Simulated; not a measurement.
**Sr2CrO4 (started from the K2NiF4 type) (I4/mmm): how robust is the cRPA U?**

Aim: hold the target of a cRPA run on Sr2CrO4 (started from the K2NiF4 type) (I4/mmm) and move one thing at a time.

Method: constrained RPA on LDA, plane waves, PAW.

The structure was built from a prototype and need not be the compound's stable phase.

## Step 1: Starting point

The structure is tetragonal, space group I4/mmm (No. 139). The conventional cell has a = 3.664 Å, b = 3.664 Å, c = 12.529 Å, α = 90.00°, β = 90.00°, γ = 90.00°. Sr has 9 O at 2.44 to 2.60 Å nearest. Nearest to Cr lie 6 O at 1.83 to 1.99 Å. Nearest to O lie 2 Cr at 1.83 Å and 4 Sr at 2.60 Å. Nearest to O lie 1 Cr at 1.99 Å and 5 Sr at 2.44 to 2.59 Å. Farther neighbours and most contacts between anions are not listed.

The structure was relaxed with LDA. The structure type comes from a generator and need not be one that this composition takes. The structure was generated from a model, not taken from a measurement. The runs that relaxed it are not among those shown. The program's search for lower electronic states was switched off, so nothing shows that the state found is the lowest. The default PAW set here is soft_2. Its files were made with PBE.

## Step 2: Base: Cr t2g, bands v1 to c2, 6×6×6 mesh, medium accuracy

Constrained RPA screens the interaction with every transition except those inside the target bands, which a later many-body model would treat itself.

Contents of input.yaml:

```yaml
crystal:
  lattice:
    - [1.83205459, -1.83205459, 6.26455104]
    - [-1.83205459, 1.83205459, 6.26455104]
    - [-1.83205459, -1.83205459, -6.26455104]
  atoms:
    - { symbol: Sr, position: [0.353041882, 0.353041882, 0.0] }
    - { symbol: Sr, position: [0.646958118, 0.646958118, 0.0] }
    - { symbol: Cr, position: [0.0, 0.0, 0.0] }
    - { symbol: O, position: [0.0, 0.5, 0.5] }
    - { symbol: O, position: [0.5, 0.0, 0.5] }
    - { symbol: O, position: [0.1584564797, 0.1584564797, 0.0] }
    - { symbol: O, position: [0.8415435203, 0.8415435203, 0.0] }
kpoints:
  mp_grid: { grid: [12, 12, 12] }
hamiltonian:
  xc: lda
scf:
  occupations: { method: gaussian, width: 0.08 }
  n_extra_bands: 19
  max_iter: 150
  lower_state_search: "off"
output:
  crpa:
    kmesh: [6, 6, 6]
    target_bands: [v1, c2]
    projections: [{ species: Cr, l: d, shell: 3, orbitals: [dxz, dyz, dxy] }]
  local_orbitals:
    kmesh: [6, 6, 6]
    orbitals: [{ species: Cr, l: d, shell: 3, orbitals: [dxz, dyz, dxy] }]
    window: { bands: [v1, c2] }
    seedname: lo
```

Started as:

```console
$ dft run input.yaml --threads 3 --pin off --max-ram 92160MiB --backend cuda --events-out ev --progress --plain --runs-dir out --devices 1 --max-vram 13GiB
```

Numbers of over 12 decimals in the logs are rounded to 6 here.

What it wrote:

```text
scf.n_extra_bands = 19 over 29 filled bands (N_el = 58.0): the run solves 48 bands
GPUs: using 1 of 1 available (devices: 1).
Engine: dft, x86_64-unknown-linux-gnu
Pseudopotentials: kind: paw
Pseudopotential: Sr, paw, valence charge 10, recommended cutoff 420 eV (normal), Sr.paw
Pseudopotential: Cr, paw, valence charge 14, recommended cutoff 420 eV (normal), Cr.paw
Pseudopotential: O, paw, valence charge 6, recommended cutoff 420 eV (normal), O.paw
Functional definition: SPW92
  exchange = slater_x
  correlation = pw_c
device memory: the entry about to start is reckoned to put 3.8 GiB on a device that reports 55.3 GiB free (of which the cap on the GPU budget leaves the run 13.0 GiB)
GPU FFT provider: cuFFT
GPU libraries: cuBLAS 13.8.2, cuFFT 12.4.0, cuSOLVER 12.3.4
Crystal: 7 atoms, lattice volume = 84.106 Å³
Basis set: ecut = 420 eV, 1641 PW (Γ)
Bands: 48, of which v1, the nominal top of the filled ones, is band 29 counted from 1 (28 counted from 0)
Symmetry: 16 space group operations
Space group: I4/mmm (ITA 139), of the structure as read, at distance tolerance 4.4e-5 Å
k-points: 163 of 1728
Non-local potential: Sr, projectors of the file, l = 0: 3, l = 1: 2, l = 2: 2
Non-local potential: Cr, projectors of the file, l = 0: 3, l = 1: 2, l = 2: 3, l = 3: 1
Non-local potential: O, projectors of the file, l = 0: 2, l = 1: 2, l = 2: 1
PAW form: soft (Blöchl's): semilocal exchange-correlation on the pseudo side does not see the compensation charge
PAW frozen core: Sr, regenerated for the run's functional, and the local potential with it (the file was generated under x = pbe(κ = 0.804, μ = 0.219515), c = pbe(β = 0.066725))
PAW frozen core: Cr, regenerated for the run's functional, and the local potential with it (the file was generated under x = pbe(κ = 0.804, μ = 0.219515), c = pbe(β = 0.066725))
PAW frozen core: O, regenerated for the run's functional, and the local potential with it (the file was generated under x = pbe(κ = 0.804, μ = 0.219515), c = pbe(β = 0.066725))
PAW one-centre angular grid: Sr, 110 points (default); XC on 64 Gauss nodes
PAW one-centre angular grid: Cr, 590 points (default); XC on 64 Gauss nodes
PAW one-centre angular grid: O, 110 points (default); XC on 64 Gauss nodes
Initial density: superposition of atomic densities (neutral atoms: chi_scale 0, normalization atom), corrected by the library's trained network
Initial wavefunctions: pseudopotential atomic-orbital guess
GPU buffer pool allocated for 110592 grid points (all kernels)
GPU transforms: local potential and band sums: pruned to the plane-wave sphere, on 45×45×45
Functional: x = slater, c = lda
SCF iter   1: F=—  HF=-12441.292691 eV  |F-HF|=—  |Δ(HF+E_count)|=         —  Δρ=1.56e-2  dr2=1.65e-1  ethr=1.77e-3  ⟨swp⟩=6.9  Hψ=37817  notcnv=0  defer=1187
[...]
NSCF: frozen V_eff on 30 k-points, pencils in batches of 32, up to order 268
device memory: the entry about to start is reckoned to put 4.2 GiB on a device that reports 39.0 GiB free (of which the cap on the GPU budget leaves the run 13.0 GiB)
NSCF: frozen V_eff on 216 k-points
cRPA screening: q 1/216
cRPA screening: q 2/216
cRPA screening: q 6/216 (q-point 3)
cRPA screening: q 10/216 (q-point 4)
cRPA screening: q 12/216 (q-point 7)
cRPA screening: q 20/216 (q-point 8)
cRPA screening: q 36/216 (q-point 9)
cRPA screening: q 52/216 (q-point 13)
cRPA screening: q 60/216 (q-point 14)
cRPA screening: q 76/216 (q-point 15)
[...]
cRPA screening: q 200/216 (q-point 94)
cRPA screening: q 208/216 (q-point 99)
cRPA screening: q 212/216 (q-point 100)
cRPA screening: q 216/216 (q-point 130)
SCF converged after 8 iterations
Free energy (F): -12441.248544 eV
Harris-Foulkes:  -12441.248544 eV  (|F-HF|=1.20e-8)
Internal energy: -12441.236931 eV  (E = F + TS)
E sigma→0 (E₀):  -12441.242738 eV
Entropy (-TS):   -0.011613 eV (-1.659 meV/atom)
Fermi energy:    11.754834 eV
--- Per-component energies (eV) ---
  E_band       = -292.238531
  E_kinetic    = 1540.364504
  E_local      = -4551.565704  (includes V_loc(G=0)·N_el)
  E_nonlocal   = 693.030619
  E_hartree    = 1688.184393
  E_xc         = -777.968115
  E_vxc        = -882.442612  (∫ρ·V_xc dr)
  E_paw        = -6920.249839  (= ΣΔE_a)
  E_vpaw       = -468.007560  (= ΣTr[D̂ρ^β])
  E_aug_tail   = 0.010149  (compensation charges beyond the density's cutoff)
  E_ewald      = -4114.384020
  E_core_change = 1.341082  (= ΣΔE_core)
  E_smearing   = -0.011613  (= −TS)
  E_closure    = 0.000000  (closes the sum)
  Σ components = -12441.248544   (vs F -12441.248544, Δ=0.00e0)
--- Band table (eV; the first three rows and the last of 163) ---
  k-point 0: bands = [... 25 lower, 9.8097, 9.8513, 9.8513, 10.2540, 11.3642, 11.3642, 12.6956, 13.4730, ... 15 higher]
  k-point 1: bands = [... 25 lower, 9.5115, 9.7568, 9.8557, 10.6913, 11.3701, 11.4123, 13.1389, 13.6128, ... 15 higher]
  k-point 2: bands = [... 25 lower, 9.2762, 9.6191, 9.8358, 11.3786, 11.5240, 11.6259, 13.9494, 14.1421, ... 15 higher]
  k-point 162: bands = [... 25 lower, 8.9265, 9.7658, 9.7658, 10.2557, 11.6577, 11.6577, 12.6841, 13.9748, ... 15 higher]
--- cRPA (band scheme, projected local orbitals): target bands 29..31 (1-based), 3 Wannier function(s), 6×6×6 mesh, 62 bands' worth read of 67 solved, ecut_chi 136.0 eV, v(q+G=0) probe_charge, pair densities all_electron ---
  χ-basis size per q: N_G = 284..311
  window electrons = 2.0000, filled by tetrahedron_uncorrected; constrained ε̄⁻¹(q = 0, 0) head = 0.184760; min gauge Gram eig = 0.6267
  Kanamori averages over each shell's own Wannier functions (sites counted from 0, functions from 1):
    Site 2, 3D, 3 of 5 d orbitals (Wannier functions 1, 2, 3; wannier90's mr 2, 3, 5):
      screened: U = 2.9898 eV, U' = 2.1665 eV, J = 0.3818 eV
      screened, to within: U = 7.8e-3 eV, U' = 7.8e-3 eV, J = 8.1e-4 eV
      bare: V = 15.9932 eV, V' = 14.8171 eV, J = 0.5326 eV
  Hermiticity witness max|P − P†| over intra, direct and exchange elements: 3.55e-15 eV (screened), 2.69e-23 eV (bare)
  Reality witness max|Im| over intra, direct and exchange elements: 5.00e-14 eV (screened), 4.89e-14 eV (bare)
```

It took 5.9 min on 1 × NVIDIA H100 80GB HBM3 (shared by 6 runs) with 3 threads of AMD EPYC 7R13 (Zen 3), shared host; peak memory 1.6 GiB.

Numbers from this step:

```
U                                                 : 2.990 eV
U prime (inter-orbital)                           : 2.166 eV
J                                                 : 0.3818 eV
bare V                                            : 15.99 eV
bare J                                            : 0.5326 eV
stated bound on U                                 : 0.007794 eV
U over bare V                                     : 0.1869
electrons in the window                           : 2.000
head of the constrained inverse dielectric matrix : 0.1848
least eigenvalue of the projection's overlap      : 0.6267
target functions                                  : 3
bands in the sums                                 : 62
r.m.s. miss of the model bands                    : 0.004814 eV
width of the target bands                         : 2.646 eV
weight of the projected orbitals in the window    : 0.6960
```

On the Cr t2g shell, screening brings the on-site interaction from 16.0 eV down to U = 2.99 eV.

## Step 3: Changed: 4×4×4 mesh

Changes to input.yaml since step 2:

```diff
@@ -24,9 +24,4 @@
   crpa:
-    kmesh: [6, 6, 6]
+    kmesh: [4, 4, 4]
     target_bands: [v1, c2]
     projections: [{ species: Cr, l: d, shell: 3, orbitals: [dxz, dyz, dxy] }]
-  local_orbitals:
-    kmesh: [6, 6, 6]
-    orbitals: [{ species: Cr, l: d, shell: 3, orbitals: [dxz, dyz, dxy] }]
-    window: { bands: [v1, c2] }
-    seedname: lo
```

What it wrote:

```text
[...]
GPUs: using 1 of 1 available (devices: 1).
[...]
GPU FFT provider: cuFFT
GPU libraries: cuBLAS 13.8.2, cuFFT 12.4.0, cuSOLVER 12.3.4
Crystal: 7 atoms, lattice volume = 84.106 Å³
Basis set: ecut = 420 eV, 1641 PW (Γ)
Bands: 48, of which v1, the nominal top of the filled ones, is band 29 counted from 1 (28 counted from 0)
Symmetry: 16 space group operations
[...]
k-points: 163 of 1728
[...]
GPU buffer pool allocated for 110592 grid points (all kernels)
[...]
SCF iter   1: F=—  HF=-12441.292691 eV  |F-HF|=—  |Δ(HF+E_count)|=         —  Δρ=1.56e-2  dr2=1.65e-1  ethr=1.77e-3  ⟨swp⟩=6.9  Hψ=37817  notcnv=0  defer=1187
[...]
SCF iter   8: F=-12441.248544 eV  HF=-12441.248544 eV  |F-HF|=1.20e-8  |Δ(HF+E_count)|=   3.02e-8  Δρ=2.94e-6  dr2=1.63e-8  ethr=1.72e-10  ⟨swp⟩=10.2  Hψ=33989  notcnv=0
SCF 1 converged in 8 iterations: F = -12441.248544 eV  dr2 = 1.63e-8
[...]
Fermi energy:    11.754834 eV
[...]
--- Band table (eV; the first three rows and the last of 163) ---
  k-point 0: bands = [... 25 lower, 9.8097, 9.8513, 9.8513, 10.2540, 11.3642, 11.3642, 12.6956, 13.4730, ... 15 higher]
  k-point 1: bands = [... 25 lower, 9.5115, 9.7568, 9.8557, 10.6913, 11.3701, 11.4123, 13.1389, 13.6128, ... 15 higher]
  k-point 2: bands = [... 25 lower, 9.2762, 9.6191, 9.8358, 11.3786, 11.5240, 11.6259, 13.9494, 14.1421, ... 15 higher]
  k-point 162: bands = [... 25 lower, 8.9265, 9.7658, 9.7658, 10.2557, 11.6577, 11.6577, 12.6841, 13.9748, ... 15 higher]
[...]
bands read: the sum over 62 bands ends inside a degenerate multiplet in 2 slots, whose members it reads at an even weight; the widest, k=21: bands 62 to 63 (counted from 1) at 1/2 each
  χ-basis size per q: N_G = 288..311
[...]
Site 2, 3D, 3 of 5 d orbitals (Wannier functions 1, 2, 3; wannier90's mr 2, 3, 5):
      screened: U = 2.9818 eV, U' = 2.1553 eV, J = 0.3826 eV
      screened, to within: U = 7.8e-3 eV, U' = 7.8e-3 eV, J = 8.4e-4 eV
      bare: V = 16.0487 eV, V' = 14.8685 eV, J = 0.5342 eV
[...]
[key lines of the parts left out:]
SCF converged after 8 iterations
Free energy (F): -12441.248544 eV
```

Elapsed: 82 s, on 1 × NVIDIA H100 80GB HBM3 (shared by 6 runs) with 3 threads; peak memory 1.3 GiB; 2.2 min of CPU time.

This step gave:

```yaml
u: 2.982 eV
u_prime_inter_orbital: 2.155 eV
j: 0.3826 eV
bare_v: 16.05 eV
bare_j: 0.5342 eV
stated_bound_on_u: 0.007723 eV
u_over_bare_v: 0.1858
electrons_in_the_window: 2
head_of_the_constrained_inverse_dielectric_matrix: 0.1710
least_eigenvalue_of_the_projection_s_overlap: 0.6267
target_functions: 3
bands_in_the_sums: 62
width_of_the_target_bands: 2.646 eV
weight_of_the_projected_orbitals_in_the_window: 0.6960
```

On the Cr t2g shell, screening brings the on-site interaction from 16.0 eV down to U = 2.98 eV.

## Step 4: Changed: smooth pair densities

Changes to input.yaml since step 3:

```diff
@@ -24,4 +24,5 @@
   crpa:
-    kmesh: [4, 4, 4]
+    kmesh: [6, 6, 6]
     target_bands: [v1, c2]
     projections: [{ species: Cr, l: d, shell: 3, orbitals: [dxz, dyz, dxy] }]
+    pair_densities: pseudo
```

What it wrote:

```text
[...]
GPUs: using 1 of 1 available (devices: 1).
[...]
GPU FFT provider: cuFFT
GPU libraries: cuBLAS 13.8.2, cuFFT 12.4.0, cuSOLVER 12.3.4
Crystal: 7 atoms, lattice volume = 84.106 Å³
Basis set: ecut = 420 eV, 1641 PW (Γ)
Bands: 48, of which v1, the nominal top of the filled ones, is band 29 counted from 1 (28 counted from 0)
Symmetry: 16 space group operations
[...]
k-points: 163 of 1728
[...]
χ-basis size per q: N_G = 284..311
[...]
Site 2, 3D, 3 of 5 d orbitals (Wannier functions 1, 2, 3; wannier90's mr 2, 3, 5):
      screened: U = 3.0170 eV, U' = 2.1576 eV, J = 0.3980 eV
      screened, to within: U = 1.7e-3 eV, U' = 1.7e-3 eV, J = 1.5e-4 eV
      screened, sum over states alone: U = 3.2645 eV, U' = 2.2303 eV, J = 0.4847 eV
      bare: V = 15.9932 eV, V' = 14.8171 eV, J = 0.5326 eV
[...]
[key lines of the parts left out:]
SCF converged after 8 iterations
Free energy (F): -12441.248544 eV
Fermi energy:    11.754834 eV
```

Run time: 8.2 min. Hardware: 1 × NVIDIA H100 80GB HBM3 (shared by 6 runs) with 3 threads; peak memory 1.6 GiB.

This step gave:

```
U                                                 : 3.017 eV
U prime (inter-orbital)                           : 2.158 eV
J                                                 : 0.3980 eV
bare V                                            : 15.99 eV
bare J                                            : 0.5326 eV
stated bound on U                                 : 0.001602 eV
U over bare V                                     : 0.1886
electrons in the window                           : 2.000
head of the constrained inverse dielectric matrix : 0.1849
least eigenvalue of the projection's overlap      : 0.6267
target functions                                  : 3
bands in the sums                                 : 62
width of the target bands                         : 2.646 eV
weight of the projected orbitals in the window    : 0.6960
```

On the Cr t2g shell, screening brings the on-site interaction from 16.0 eV down to U = 3.02 eV.

## Step 5: Changed: accuracy low

Changes to input.yaml since step 4:

```diff
@@ -27,2 +27,2 @@
     projections: [{ species: Cr, l: d, shell: 3, orbitals: [dxz, dyz, dxy] }]
-    pair_densities: pseudo
+    accuracy: low
```

What it wrote:

```text
[...]
GPUs: using 1 of 1 available (devices: 1).
[...]
GPU FFT provider: cuFFT
GPU libraries: cuBLAS 13.8.2, cuFFT 12.4.0, cuSOLVER 12.3.4
Crystal: 7 atoms, lattice volume = 84.106 Å³
Basis set: ecut = 420 eV, 1641 PW (Γ)
Bands: 48, of which v1, the nominal top of the filled ones, is band 29 counted from 1 (28 counted from 0)
Symmetry: 16 space group operations
[...]
k-points: 163 of 1728
[...]
k-point 162: bands = [... 25 lower, 8.9265, 9.7658, 9.7658, 10.2557, 11.6577, 11.6577, 12.6841, 13.9748, ... 15 higher]
[...]
χ-basis size per q: N_G = 284..311
[...]
Site 2, 3D, 3 of 5 d orbitals (Wannier functions 1, 2, 3; wannier90's mr 2, 3, 5):
      screened: U = 2.9725 eV, U' = 2.1511 eV, J = 0.3799 eV
      screened, to within: U = 8.0e-2 eV, U' = 8.0e-2 eV, J = 8.9e-3 eV
      bare: V = 15.9932 eV, V' = 14.8171 eV, J = 0.5326 eV
[...]
[key lines of the parts left out:]
SCF converged after 8 iterations
Free energy (F): -12441.248544 eV
Fermi energy:    11.754834 eV
```

The job ended after 2.3 min (1 × NVIDIA H100 80GB HBM3 (shared by 6 runs) with 3 threads; peak memory 1.6 GiB; 3.1 min of CPU time).

This step gave:

* U: 2.972 eV
* U prime (inter-orbital): 2.151 eV
* J: 0.3799 eV
* bare V: 15.99 eV
* bare J: 0.5326 eV
* stated bound on U: 0.07927 eV
* U over bare V: 0.1859
* electrons in the window: 2.000
* head of the constrained inverse dielectric matrix: 0.1846
* least eigenvalue of the projection's overlap: 0.6267
* target functions: 3
* bands in the sums: 62
* width of the target bands: 2.646 eV
* weight of the projected orbitals in the window: 0.6960

On the Cr t2g shell, screening brings the on-site interaction from 16.0 eV down to U = 2.97 eV.

## Step 6: Changed: more bands than orbitals

Changes to input.yaml since step 5:

```diff
@@ -25,4 +25,3 @@
     kmesh: [6, 6, 6]
-    target_bands: [v1, c2]
+    target_bands: [v1, c3]
     projections: [{ species: Cr, l: d, shell: 3, orbitals: [dxz, dyz, dxy] }]
-    accuracy: low
```

Started as:

```console
$ dft run input.yaml --threads 3 --pin off --max-ram 92160MiB --backend cpu --events-out ev --progress --plain --runs-dir out
```

What it wrote:

```text
Error: invalid value for `output.crpa.projections`: 3 orbital(s) selected but the target window spans 4 band(s); name one orbital per band of it
```

Run time: 0.16 s. Hardware: 3 threads; peak memory 0.1 GiB.

The input was rejected at the start.

The program's message: “Error: invalid value for `output.crpa.projections`: 3 orbital(s) selected but the target window spans 4 band(s); name one orbital per band of it”

The fault put into this input: more bands than orbitals.

## Step 7: Changed: potentials

This step: constrained RPA on LDA, plane waves, norm-conserving pseudopotentials.

Changes to input.yaml since step 6:

```diff
@@ -17,2 +17,3 @@
   xc: lda
+  pseudopotentials: { kind: nc }
 scf:
@@ -25,3 +26,3 @@
     kmesh: [6, 6, 6]
-    target_bands: [v1, c3]
+    target_bands: [v1, c2]
     projections: [{ species: Cr, l: d, shell: 3, orbitals: [dxz, dyz, dxy] }]
```

Started as:

```console
$ dft run input.yaml --threads 3 --pin off --max-ram 92160MiB --backend cuda --events-out ev --progress --plain --runs-dir out --devices 1 --max-vram 13GiB
```

What it wrote:

```text
[...]
GPUs: using 1 of 1 available (devices: 1).
[...]
GPU FFT provider: cuFFT
GPU libraries: cuBLAS 13.8.2, cuFFT 12.4.0, cuSOLVER 12.3.4
Crystal: 7 atoms, lattice volume = 84.106 Å³
Basis set: ecut = 1278.935154 eV, 8709 PW (Γ)
Bands: 48, of which v1, the nominal top of the filled ones, is band 29 counted from 1 (28 counted from 0)
Symmetry: 16 space group operations
[...]
k-points: 163 of 1728
[...]
k-point 162: bands = [... 25 lower, 9.0208, 9.8637, 9.8637, 10.3916, 11.7935, 11.7935, 12.8379, 14.1190, ... 15 higher]
[...]
χ-basis size per q: N_G = 284..311
[...]
Site 2, 3D, 3 of 5 d orbitals (Wannier functions 1, 2, 3; wannier90's mr 2, 3, 5):
      screened: U = 3.0191 eV, U' = 2.1992 eV, J = 0.3808 eV
      screened, to within: U = 7.4e-3 eV, U' = 7.4e-3 eV, J = 8.6e-4 eV
      bare: V = 15.9703 eV, V' = 14.7975 eV, J = 0.5322 eV
[...]
[key lines of the parts left out:]
SCF converged after 12 iterations
Free energy (F): -6092.002951 eV
Fermi energy:    11.895623 eV
```

Run time: 5.6 min. Hardware: 1 × NVIDIA H100 80GB HBM3 (shared by 6 runs) with 3 threads; peak memory 3.7 GiB; 6.4 min of CPU time.

This step gave:

| Property | Result |
| --- | --- |
| U | 3.019 eV |
| U prime (inter-orbital) | 2.199 eV |
| J | 0.3808 eV |
| bare V | 15.97 eV |
| bare J | 0.5322 eV |
| stated bound on U | 0.007308 eV |
| U over bare V | 0.1890 |
| electrons in the window | 2.000 |
| head of the constrained inverse dielectric matrix | 0.1872 |
| least eigenvalue of the projection's overlap | 0.6309 |
| target functions | 3 |
| bands in the sums | 62 |
| width of the target bands | 2.669 eV |
| weight of the projected orbitals in the window | 0.6992 |

On the Cr t2g shell, screening brings the on-site interaction from 16.0 eV down to U = 3.02 eV.

(Continued in part 2 of 2.)

[Paths, hosts, dates, memory and timing lines, banners, echoed tables and standing remarks are left out of the program output.]

[Logs are printed without paths, hosts, clocks, repeated set-up lines and the standing remarks that a program may print on its own settings, such as how far it seeks lower states.]

[Runs of the session that timed out or met a known fault of the program may be left out.]

[Hosts, paths, dates, database ids (printed as entryN), source tags and the programs' standing remarks are cut or masked in the printed files.]
